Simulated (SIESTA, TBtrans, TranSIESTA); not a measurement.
# Transport through 3 layers of Au in Ir(100), on the host's in-plane sites, part 3 of 4

Aim: the current through 3 layers of Au in Ir(100), on the host's in-plane sites as the bias grows, with the potential solved under bias. The current runs along the third cell vector; the first and last atoms are layers of the leads.

SIESTA 5.4.2, TranSIESTA 5.4.2 and TBtrans 5.4.2; LDA, numerical atomic orbitals (DZP), PseudoDojo norm-conserving files converted to PSML; Green functions with half-infinite leads (the session's first sound run).

So far, transmission at the Fermi level: step 4 (transmission at zero bias) 0.528. Also open channels of the lead: step 4 2.05.

### 6. Transmission and current under bias, bias 0.1 V

This step: LDA, numerical atomic orbitals (DZP), PseudoDojo norm-conserving files converted to PSML; open system by non-equilibrium Green functions (TBtrans 5.4.2).

The transmission is formed anew from the Hamiltonian under bias, and the current is its integral weighted by the difference of the leads' Fermi functions.

Input file TBT.fdf:

```
TS.Voltage 0.1 eV
%block TBT.k
  18 0 0 0.0
  0 18 0 0.0
  0 0 1 0.0
%endblock TBT.k
%block TBT.Contour.line
  from -1.02 eV to 1.02 eV
  delta 0.04 eV
  method mid-rule
%endblock TBT.Contour.line
TBT.T.Bulk true
TBT.DOS.Gf true
TBT.T.Eig 0
TBT.Elecs.Eta 0.0001 eV
%include DEV.fdf
```

Launch:

```bash
$ OMP_NUM_THREADS=1 mpirun -n 4 tbtrans TBT.fdf > main.tbt0.1.out
```

Log:

```text
[set-up: chosen lines alone; mixer, timer, moment and ruler lines and repeats of a warning are left out throughout]
                           *  WELCOME TO TBtrans  *
reinit: Reading from file TBT.fdf
reinit: System Label: DEV
tbt: Number of transport k-points = 164
tbt: Electronic temperature (reference)             =  300.0000 K
tbt: Voltage                                        =    0.1000 Volts
tbt:           >> Electrodes <<
tbt: >> Left
tbt:   Chemical shift                               =    0.050000 eV
tbt:   Electronic temperature                       =  300.000000 K
tbt:   Electrode self-energy imaginary Eta          =  0.1000E-03 eV
tbt: >> Right
tbt:   Chemical shift                               =   -0.050000 eV
tbt:   Electronic temperature                       =  300.000000 K
tbt:   Electrode self-energy imaginary Eta          =  0.1000E-03 eV
ts:              >> TBtrans contour <<
 Left principal cell is perfect!
 Right principal cell is perfect!
Region (8): [A]-device
  [ 5 -- 12 ]
  [ 1 -- 4 ]
  [ 5 -- 7 ]
  [ 13 -- 16 ]
  [ 9 -- 12 ]
Region (3): [TRI] device region
tbt: [memory] sum of electrode and sparse: 8.659 MB
tbt: Estimated file size of DEV.TBT.nc: 9.804 MB
[...]
Currents (ensure entire Fermi function window):
Left -> Right, V [V] / I [A]: 0.100000     V / 0.186505E-05 A
Left -> Right, V [V] / P [W]: 0.100000     V / -.905956E-07 W
```

It took 66 s on 4 MPI ranks of Intel Xeon 6975P-C (Granite Rapids), shared host; peak memory 0.22 GiB.

Numbers from this step:

```yaml
transmission_at_the_fermi_level: 0.4833
current: 3.73e-6 A, both spins
```

One spin; bias 0.1 V. The transmission by energy, zero at the mean Fermi level:

```tsv
energy (eV)	transmission
-1.000	0.356
-0.920	0.310
-0.880	0.342
-0.800	0.442
-0.720	0.443
-0.680	0.468
-0.640	0.430
-0.600	0.401
-0.520	0.356
-0.440	0.388
-0.360	0.407
-0.320	0.427
-0.240	0.454
-0.160	0.473
-0.120	0.482
-0.040	0.468
0.000	0.483
0.040	0.482
0.120	0.509
0.160	0.516
0.240	0.573
0.320	0.593
0.360	0.620
0.440	0.630
0.520	0.593
0.600	0.592
0.640	0.623
0.720	0.642
0.800	0.628
0.880	0.609
0.920	0.608
1.000	0.638
```

The current is 3.73 μA for both spins, so I/V is 0.481 G0. TBtrans prints one spin, half of that. By hand: Landauer's sum over the window from -0.05 to 0.05 eV: T at five even points is 0.467, 0.474, 0.483, 0.482, 0.491, Simpson's rule gives a mean of 0.479, and I ≈ 77.48 µS × 0.479 × 0.1 V = 3.71 μA, with sharp Fermi edges.

### 7. The open system under bias, bias 0.2 V

This step: LDA, numerical atomic orbitals (DZP), PseudoDojo norm-conserving files converted to PSML; open system by non-equilibrium Green functions (TranSIESTA 5.4.2).

The bias moves on to 0.2 V from the last converged density.

Input file DEV.fdf:

```
SystemLabel DEV
NumberOfAtoms 16
NumberOfSpecies 2
%block ChemicalSpeciesLabel
  1 77 Ir
  2 79 Au
%endblock ChemicalSpeciesLabel
LatticeConstant 1.0 Ang
%block LatticeVectors
  2.736503 0.000000 0.000000
  0.000000 2.736503 0.000000
  0.000000 0.000000 32.417355
%endblock LatticeVectors
AtomicCoordinatesFormat Ang
%block AtomicCoordinatesAndAtomicSpecies
  0.000000 0.000000 0.967500 1
  1.368252 1.368252 2.902500 1
  0.000000 0.000000 4.837500 1
  1.368252 1.368252 6.772500 1
  0.000000 0.000000 8.707500 1
  1.368252 1.368252 10.642500 1
  0.000000 0.000000 12.820393 2
  1.368252 1.368252 15.241178 2
  0.000000 0.000000 17.661963 2
  1.368252 1.368252 19.839855 1
  0.000000 0.000000 21.774855 1
  1.368252 1.368252 23.709855 1
  0.000000 0.000000 25.644855 1
  1.368252 1.368252 27.579855 1
  0.000000 0.000000 29.514855 1
  1.368252 1.368252 31.449855 1
%endblock AtomicCoordinatesAndAtomicSpecies
XC.Functional LDA
XC.Authors PW92
PAO.BasisSize DZP
PAO.EnergyShift 0.01 Ry
PAO.SplitNorm 0.15
Mesh.Cutoff 300 Ry
ElectronicTemperature 300 K
Spin non-polarized
MaxSCFIterations 120
SCF.MustConverge true
SCF.DM.Tolerance 0.002
SCF.H.Tolerance 0.03 eV
TS.SCF.DM.Tolerance 0.0001
TS.SCF.H.Tolerance 3.675e-04 Ry
SCF.Mixer.Method Pulay
SCF.Mixer.Weight 0.05
SCF.Mixer.History 4
WriteMullikenPop 1
%block kgrid.MonkhorstPack
  10 0 0 0.0
  0 10 0 0.0
  0 0 2 0.0
%endblock kgrid.MonkhorstPack
%block TS.Elecs
  Left
  Right
%endblock TS.Elecs
%block TS.Elec.Left
  HS ELEC.TSHS
  DM-init bulk
  chemical-potential Left
  semi-inf-direction -A3
  electrode-position 1
  bulk true
  Eta 0.0001 eV
  Out-of-core true
  tbt.Out-of-core false
%endblock TS.Elec.Left
%block TS.Elec.Right
  HS ELEC.TSHS
  DM-init bulk
  chemical-potential Right
  semi-inf-direction +A3
  electrode-position end -1
  bulk true
  Eta 0.0001 eV
  Out-of-core true
  tbt.Out-of-core false
%endblock TS.Elec.Right
%block TS.ChemPots
  Left
  Right
%endblock TS.ChemPots
%block TS.ChemPot.Left
  mu V/2
  contour.eq
    begin
      C-Left
      T-Left
    end
%endblock TS.ChemPot.Left
%block TS.Contour.C-Left
  part circle
  from -130.0 eV + V/2 to -10 kT + V/2
  points 40
  method g-legendre
%endblock TS.Contour.C-Left
%block TS.Contour.T-Left
  part tail
  from prev to inf
  points 10
  method g-fermi
%endblock TS.Contour.T-Left
%block TS.ChemPot.Right
  mu -V/2
  contour.eq
    begin
      C-Right
      T-Right
    end
%endblock TS.ChemPot.Right
%block TS.Contour.C-Right
  part circle
  from -130.0 eV - V/2 to -10 kT - V/2
  points 40
  method g-legendre
%endblock TS.Contour.C-Right
%block TS.Contour.T-Right
  part tail
  from prev to inf
  points 10
  method g-fermi
%endblock TS.Contour.T-Right
TS.Elecs.Neglect.Principal true
TS.Contours.Eq.Pole 2.5 eV
%block TS.Contours.nEq
  neq
%endblock TS.Contours.nEq
%block TS.Contour.nEq.neq
  part line
  from -|V|/2 - 5 kT to |V|/2 + 5 kT
  delta 0.02 eV
  method mid-rule
%endblock TS.Contour.nEq.neq
Diag.ParallelOverK true
SaveElectrostaticPotential true
DM.UseSaveDM true
SolutionMethod transiesta
TS.Voltage 0.2 eV
TS.SCF.dQ.Converge false
TS.Contours.nEq.Eta 0.005 eV
```

Launch:

```bash
$ OMP_NUM_THREADS=1 mpirun -n 4 siesta DEV.fdf > main.scf0.2.out
```

Log:

```text
[...]
initatomlists: Number of atoms, orbitals, and projectors:     16   304   491
siesta: k-grid: Number of k-points = 116
ts: Voltage                                         =    0.2000 Volts
Attempting to read DM, EDM from TSDE file... Succeeded...
InitMesh: MESH = 30 x 30 x 360 = 324000
[...]
iscf     Eharris(eV)        E_KS(eV)     FreeEng(eV)     dDmax    Ef(eV) dHmax(eV)
[...]
ts-scf:   35   -60938.549826   -60938.548635   -60938.548635  0.000019 -1.895135  0.010380
ts-q:   141.195    67.200     0.811    67.200     0.795  0.832E-03
[...]
ts-scf:   37   -60938.545577   -60938.546786   -60938.546786  0.000064 -1.895135  0.024439
ts-q:   141.195    67.200     0.812    67.200     0.795  0.958E-03
ts-scf:   38   -60938.551938   -60938.549381   -60938.549381  0.000089 -1.895135  0.003230
[...]
SCF Convergence by DM+H criterion
max |DM_out - DM_in|         :     0.0000892025
max |H_out - H_in|      (eV) :     0.0032303261
     Q(TS) - Q(dev)          :     0.0009579887
SCF cycle converged after 38 iterations
Total charge                  [Q]  :    278.00096
Excess charge                [dQ]  :  9.57989E-04
siesta:         Total =  -52691.912125
siesta:         Fermi =      -1.895135
Job completed
```

Elapsed: 5.7 min, on 4 MPI ranks; peak memory 0.87 GiB.

Electrostatic, planar mean. Table of potential energy less that at 0 V, bias 0.2 V by z:

z (Å), potential energy less that at 0 V, bias 0.2 V (eV) and a bar from the least value:
```
        0      0.100 #############################
        1      0.101 #############################
        2      0.101 #############################
        3      0.102 #############################
        4      0.103 #############################
        5      0.104 ##############################
        6      0.105 ##############################
        7      0.107 ##############################
        8      0.099 #############################
        9      0.066 ########################
       10      0.063 ########################
       11      0.060 #######################
       12      0.030 ###################
       13      0.013 #################
       14     -0.006 ##############
       15     -0.026 ###########
       16     -0.027 ###########
       17     -0.033 ##########
       18     -0.047 ########
       19     -0.052 ########
       20     -0.064 ######
       21     -0.068 #####
       22     -0.072 #####
       23     -0.061 ######
       24     -0.070 #####
       25     -0.106 
       26     -0.103 #
       27     -0.102 #
       28     -0.102 #
       29     -0.102 #
       30     -0.102 #
       31     -0.101 #
       32     -0.101 #
```

The open region is not held to a fixed charge; it ends 9.6e-4 electron over neutrality, which is small. Between means over 1.5 Å inside either lead (below z = 10.6 and above 21.8 Å) the potential energy changes by 64.2 % of the bias.

### 8. Transmission and current under bias, bias 0.2 V

This step: LDA, numerical atomic orbitals (DZP), PseudoDojo norm-conserving files converted to PSML; open system by non-equilibrium Green functions (TBtrans 5.4.2).

Changes to TBT.fdf since step 6:

```diff
@@ -1,2 +1,2 @@
-TS.Voltage 0.1 eV
+TS.Voltage 0.2 eV
 %block TBT.k
```

Launch:

```bash
$ OMP_NUM_THREADS=1 mpirun -n 4 tbtrans TBT.fdf > main.tbt0.2.out
```

Log:

```text
[set-up: chosen lines alone; mixer, timer, moment and ruler lines and repeats of a warning are left out throughout]
                           *  WELCOME TO TBtrans  *
reinit: Reading from file TBT.fdf
reinit: System Label: DEV
tbt: Number of transport k-points = 164
tbt: Electronic temperature (reference)             =  300.0000 K
tbt: Voltage                                        =    0.2000 Volts
tbt:           >> Electrodes <<
tbt: >> Left
tbt:   Chemical shift                               =    0.100000 eV
[...]
tbt:   Chemical shift                               =   -0.100000 eV
tbt:   Electronic temperature                       =  300.000000 K
tbt:   Electrode self-energy imaginary Eta          =  0.1000E-03 eV
ts:              >> TBtrans contour <<
 Left principal cell is perfect!
 Right principal cell is perfect!
Region (8): [A]-device
  [ 5 -- 12 ]
  [ 1 -- 4 ]
  [ 5 -- 7 ]
  [ 13 -- 16 ]
  [ 9 -- 12 ]
Region (3): [TRI] device region
tbt: [memory] sum of electrode and sparse: 8.659 MB
tbt: Estimated file size of DEV.TBT.nc: 9.804 MB
[...]
Currents (ensure entire Fermi function window):
Left -> Right, V [V] / I [A]: 0.200000     V / 0.359339E-05 A
Left -> Right, V [V] / P [W]: 0.200000     V / -.349426E-06 W
```

The job ended after 67 s (4 MPI ranks; peak memory 0.22 GiB).

One spin; bias 0.2 V. Table of transmission by energy, zero at the mean Fermi level:

energy (eV), transmission and a bar from the least value:
```
   -1.000      0.347 #####
   -0.960      0.358 ######
   -0.920      0.317 ##
   -0.880      0.290 
   -0.800      0.412 ###########
   -0.720      0.422 ###########
   -0.680      0.436 #############
   -0.640      0.402 ##########
   -0.600      0.363 ######
   -0.520      0.344 #####
   -0.440      0.378 ########
   -0.360      0.361 ######
   -0.320      0.379 ########
   -0.240      0.421 ###########
   -0.160      0.448 ##############
   -0.120      0.436 #############
   -0.040      0.451 ##############
    0.000      0.459 ###############
    0.040      0.476 ################
    0.120      0.505 ###################
    0.160      0.521 ####################
    0.240      0.518 ####################
    0.320      0.603 ###########################
    0.360      0.605 ###########################
    0.400      0.619 ############################
    0.440      0.577 #########################
    0.480      0.620 #############################
    0.520      0.591 ##########################
    0.560      0.625 #############################
    0.600      0.617 ############################
    0.640      0.585 ##########################
    0.720      0.596 ###########################
    0.800      0.606 ###########################
    0.880      0.600 ###########################
    0.920      0.607 ###########################
    1.000      0.637 ##############################
```

The current is 7.19 μA for both spins, so I/V is 0.464 G0. TBtrans prints one spin, half of that.

### 9. Self-consistent junction under bias, bias 0.3 V

This step: LDA, numerical atomic orbitals (DZP), PseudoDojo norm-conserving files converted to PSML; open system by non-equilibrium Green functions (TranSIESTA 5.4.2).

The bias moves on to 0.3 V from the last converged density.

Changes to DEV.fdf since step 7:

```diff
@@ -140,3 +140,3 @@
 SolutionMethod transiesta
-TS.Voltage 0.2 eV
+TS.Voltage 0.3 eV
 TS.SCF.dQ.Converge false
```

Launch:

```bash
$ OMP_NUM_THREADS=1 mpirun -n 4 siesta DEV.fdf > main.scf0.3.out
```

Log:

```text
[...]
initatomlists: Number of atoms, orbitals, and projectors:     16   304   491
siesta: k-grid: Number of k-points = 116
ts: Voltage                                         =    0.3000 Volts
Attempting to read DM, EDM from TSDE file... Succeeded...
InitMesh: MESH = 30 x 30 x 360 = 324000
[...]
iscf     Eharris(eV)        E_KS(eV)     FreeEng(eV)     dDmax    Ef(eV) dHmax(eV)
[...]
ts-scf:   22   -60938.569481   -60938.567426   -60938.567426  0.000108 -1.895135  0.007710
ts-q:   141.194    67.200     0.813    67.200     0.794  0.743E-03
[...]
ts-scf:   24   -60938.567040   -60938.565851   -60938.565851  0.000388 -1.895135  0.003758
ts-q:   141.194    67.200     0.813    67.200     0.794  0.843E-03
ts-scf:   25   -60938.566408   -60938.566152   -60938.566152  0.000047 -1.895135  0.003348
[...]
SCF Convergence by DM+H criterion
max |DM_out - DM_in|         :     0.0000472719
max |H_out - H_in|      (eV) :     0.0033477312
     Q(TS) - Q(dev)          :     0.0008434422
SCF cycle converged after 25 iterations
Total charge                  [Q]  :    278.00084
Excess charge                [dQ]  :  8.43442E-04
siesta:         Total =  -52691.928896
siesta:         Fermi =      -1.895135
Job completed
```

The job ended after 4.3 min (4 MPI ranks; peak memory 0.87 GiB).

Electrostatic, planar mean. Table of potential energy less that at 0 V, bias 0.3 V by z:

z (Å), potential energy less that at 0 V, bias 0.3 V (eV) and a bar from the least value:
```
        0      0.150 #############################
        1      0.151 #############################
        2      0.151 ##############################
        3      0.152 ##############################
        4      0.153 ##############################
        5      0.154 ##############################
        6      0.154 ##############################
        7      0.157 ##############################
        8      0.144 #############################
        9      0.094 ########################
       10      0.094 ########################
       11      0.087 #######################
       12      0.041 ###################
       13      0.012 ################
       14     -0.017 ##############
       15     -0.050 ###########
       16     -0.054 ##########
       17     -0.066 #########
       18     -0.084 #######
       19     -0.090 #######
       20     -0.105 #####
       21     -0.111 #####
       22     -0.114 ####
       23     -0.104 #####
       24     -0.116 ####
       25     -0.162 
       26     -0.156 #
       27     -0.155 #
       28     -0.154 #
       29     -0.153 #
       30     -0.153 #
       31     -0.152 #
       32     -0.151 #
```

The open region is not held to a fixed charge; it ends 8.4e-4 electron over neutrality, which is small. Between means over 1.5 Å inside either lead (below z = 10.6 and above 21.8 Å) the potential energy changes by 66.8 % of the bias.

(Part 3 of 4 ends here.)

[Logs are printed without paths, hosts, clocks, repeated set-up lines and the standing remarks that a program may print on its own settings, such as how far it seeks lower states.]

[Hosts, paths, dates, database ids (printed as entryN), source tags and the programs' standing remarks are cut or masked in the printed files.]

[The hand estimate by Mott's formula is printed only where it lies within 25 % of the full integral.]
